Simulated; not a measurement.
# Gap series from Hf(0001) / 4.75 Å vacuum / Hf(0001), part 2 of 2

The current across several gaps between the same faces, first Hf(0001) / 4.75 Å vacuum / Hf(0001).

unnamed code; plane-wave DFT, PBEsol, PAW files; density and current solved under bias between two reservoirs (Landauer), atoms on ideal sites; PAW set soft_1.

So far, I/V at the lowest positive bias, per cell (G₀): step 2 (gap of 4.75 Å) 0.0633; step 3 (another cell, gap 6.5 A, plane to plane) 0.0183.

### 4. Gap of 3.25 Å, plane to plane

The gap changes to 3.25 Å.

The cell differs from the one that the last finished run ended in (c 66.020 → 62.770 Å).

input.yaml

```yaml
crystal:
  lattice:
    - [3.1967, 0.0, 0.0]
    - [-1.59835, 2.7684234083, 0.0]
    - [0.0, 0.0, 62.7702]
  atoms:
    - { symbol: Hf, position: [0.3333333333, 0.6666666667, 0.1115178859] }
    - { symbol: Hf, position: [0.6666666667, 0.3333333333, 0.1518061118] }
    - { symbol: Hf, position: [0.3333333333, 0.6666666667, 0.1920943378] }
    - { symbol: Hf, position: [0.6666666667, 0.3333333333, 0.2323825637] }
    - { symbol: Hf, position: [0.3333333333, 0.6666666667, 0.2726707896] }
    - { symbol: Hf, position: [0.6666666667, 0.3333333333, 0.3129590156] }
    - { symbol: Hf, position: [0.3333333333, 0.6666666667, 0.3532472415] }
    - { symbol: Hf, position: [0.6666666667, 0.3333333333, 0.3935354675] }
    - { symbol: Hf, position: [0.3333333333, 0.6666666667, 0.4338236934] }
    - { symbol: Hf, position: [0.6666666667, 0.3333333333, 0.4741119194] }
    - { symbol: Hf, position: [0.6666666667, 0.3333333333, 0.5258880806] }
    - { symbol: Hf, position: [0.3333333333, 0.6666666667, 0.5661763066] }
    - { symbol: Hf, position: [0.6666666667, 0.3333333333, 0.6064645325] }
    - { symbol: Hf, position: [0.3333333333, 0.6666666667, 0.6467527585] }
    - { symbol: Hf, position: [0.6666666667, 0.3333333333, 0.6870409844] }
    - { symbol: Hf, position: [0.3333333333, 0.6666666667, 0.7273292104] }
    - { symbol: Hf, position: [0.6666666667, 0.3333333333, 0.7676174363] }
    - { symbol: Hf, position: [0.3333333333, 0.6666666667, 0.8079056622] }
    - { symbol: Hf, position: [0.6666666667, 0.3333333333, 0.8481938882] }
    - { symbol: Hf, position: [0.3333333333, 0.6666666667, 0.8884821141] }
kpoints:
  mp_grid: { grid: [7, 7, 1] }
hamiltonian:
  xc: pbesol
  pseudopotentials: { kind: paw, paw: { folder: soft_1 }, xc_functional: pbe }
scf:
  occupations: { method: fermi_dirac, width: 0.1 }
  max_iter: 80
output:
  current_voltage:
    leads: [[4, 6], [14, 16]]
    bias: [0.6]
    kmesh: [16, 16]
    de: 0.036
    electrode_ends: [9, 10]
  write_potential: true
  write_density: true
  volumetric_format: npy
```

Run with:

```
$ dft run input.yaml --threads 4 --pin off --max-ram 15360MiB --backend cpu --events-out ev --progress --plain --runs-dir out
```

Numbers of over 12 decimals in the logs are rounded to 6 here.

Log:

```text
[...]
Crystal: 20 atoms, lattice volume = 555.505 Å³
Basis set: ecut = 420 eV, 11009 PW (Γ)
Bands: 312, of which v1, the nominal top of the filled ones, is band 260 counted from 1 (259 counted from 0)
Symmetry: 12 space group operations
[...]
k-points: 8 of 49 (time reversal used)
[...]
k-point 2: bands = [... 256 lower, 13.1720, 13.2247, 13.3120, 13.5911, 13.5912, 13.9543, 14.0359, 14.0924, ... 48 higher]
  k-point 7: bands = [... 256 lower, 12.8634, 12.9895, 13.0200, 13.2086, 13.3859, 13.4103, 13.4517, 13.4975, ... 48 higher]
--- Current–voltage curve ---
[...]
electrodes : end at 29.76 and 33.01 Å
  density    : 381 bands, filled at a thermal energy of 1.000e-1 eV; current at 300 K
[...]
At 0 V the conductance is 1.3989e-5 S, 1.5807e14 S/m².
[key lines of the parts left out:]
SCF converged after 13 iterations
Free energy (F): -311973.247391 eV
Fermi energy:    13.690539 eV
```

Elapsed: 9.7 min, on 4 threads of Arm Neoverse V2, shared host; peak memory 4.6 GiB; 36 min of CPU time.

This step gave:

```yaml
free_energy: -311973.2474 eV
energy_at_zero_smearing: -311972.9177 eV
fermi_energy: 13.69 eV
conductance_at_0_v: 1.58e14 S/m²
conductance_at_0_v_per_cell: 0.1805 G₀
current_at_0p6_v: 4.44e-6 A
voltage_drop_at_0p6_v: 0.4862 V
i_v_at_the_lowest_positive_bias_per_cell: 0.09561 G₀
```

Cell area 8.850 Å². The current through one cell, I by bias:

| bias (V) | current through one cell, I (μA) |
| --- | --- |
| 0.000 | 0 |
| 0.600 | 4.44 |

I/V at 0.6 V is 0.09561 G0 per cell, against 0.01834 at 6.5 Å. The conductance at 0 V is 1.9 times that: the 0 V transmission averaged over ±0.3 eV is 0.20; the step from there to 0.096 is the change of the transmission under bias.

By hand for the two widest gaps: β = ln(0.0633/0.0183) / (6.5 − 4.75) Å = 0.708 Å⁻¹, and ħ²β²/8m = 0.9525 eV Å² × β² = 0.477 eV.

### 5. The ladder

Times are for 4 threads of Arm Neoverse V2, shared host. The runs compared:

| no. | gap (A, plane to plane) | I/V at the lowest positive bias, per cell (G₀) | current at 0.6 V (A) | time | memory (GiB) |
| --- | --- | --- | --- | --- | --- |
| 1 | 3.25 | 0.09561 | 4.44e-6 | 9.7 min | 4.6 |
| 2 | 4.75 | 0.06332 | 2.94e-6 | 11 min | 5.1 |
| 3 | 6.5 | 0.01834 | 8.53e-7 | 11 min | 4.7 |

The runs together. Transmission per spin at 0 V, zone mean against energy, zero at the Fermi level:

| energy (eV) | 3.25 | 4.75 | 6.5 |
| --- | --- | --- | --- |
| -0.288 | 0.123 | 0.101 | 0.0979 |
| -0.252 | 0.119 | 0.110 | 0.0895 |
| -0.216 | 0.140 | 0.0831 | 0.0884 |
| -0.180 | 0.140 | 0.0902 | 0.0787 |
| -0.144 | 0.149 | 0.0841 | 0.0807 |
| -0.108 | 0.178 | 0.101 | 0.0880 |
| -0.072 | 0.183 | 0.121 | 0.0974 |
| -0.036 | 0.176 | 0.136 | 0.110 |
| 0.000 | 0.180 | 0.166 | 0.114 |
| 0.036 | 0.180 | 0.157 | 0.103 |
| 0.072 | 0.198 | 0.144 | 0.0882 |
| 0.108 | 0.223 | 0.149 | 0.0614 |
| 0.144 | 0.232 | 0.161 | 0.0552 |
| 0.180 | 0.230 | 0.161 | 0.0493 |
| 0.216 | 0.288 | 0.185 | 0.0705 |
| 0.252 | 0.343 | 0.238 | 0.0566 |
| 0.288 | 0.371 | 0.248 | 0.0565 |

### 6. Outcome

- I/V at 0.6 V, gap 3.25 Å: 0.09561 G0 per cell
- I/V at 0.6 V, gap 4.75 Å: 0.06332 G0 per cell
- I/V at 0.6 V, gap 6.5 Å: 0.01834 G0 per cell
- decay constant β over all gaps: 0.514 Å⁻¹
- decay constant β between the two widest gaps: 0.708 Å⁻¹
- apparent barrier ħ²β²/8m from the widest gaps: 0.477 eV

In words: Between the two widest gaps the current (at 0.6 V) falls by a factor of 2.0 per ångström (β = 0.71 Å⁻¹), an apparent barrier of 0.48 eV. The gaps are counted from plane to plane of nuclei. Over all gaps β is 0.51 Å⁻¹. That is far under a work function; overlap of the surface potentials can't be assumed to explain it, and resonant states of the two faces may carry the current. The conductance at 0 V is 1.9 times I/V at 3.25 Å, 2.3 times I/V at 4.75 Å and 5.7 times I/V at 6.5 Å. At 6.5 Å the 0 V transmission averaged over ±0.3 eV is 0.081; the step from there to 0.018 is the change of the transmission under bias. The decay is taken from the current. At 0.6 V the share of the bias that falls between the cuts in the two leads rises from 81 % at 3.25 Å to 91.5 % at 6.5 Å. On every other k-point the current at 4.75 Å differs by up to 78 % (at 0.6 V), so these currents give the order of magnitude alone. Spin-orbit coupling is left out, which matters for Hf.

[Logs are printed without paths, hosts, clocks, repeated set-up lines and the standing remarks that a program may print on its own settings, such as how far it seeks lower states.]

[Hosts, paths, dates, database ids (printed as entryN), source tags and the programs' standing remarks are cut or masked in the printed files.]
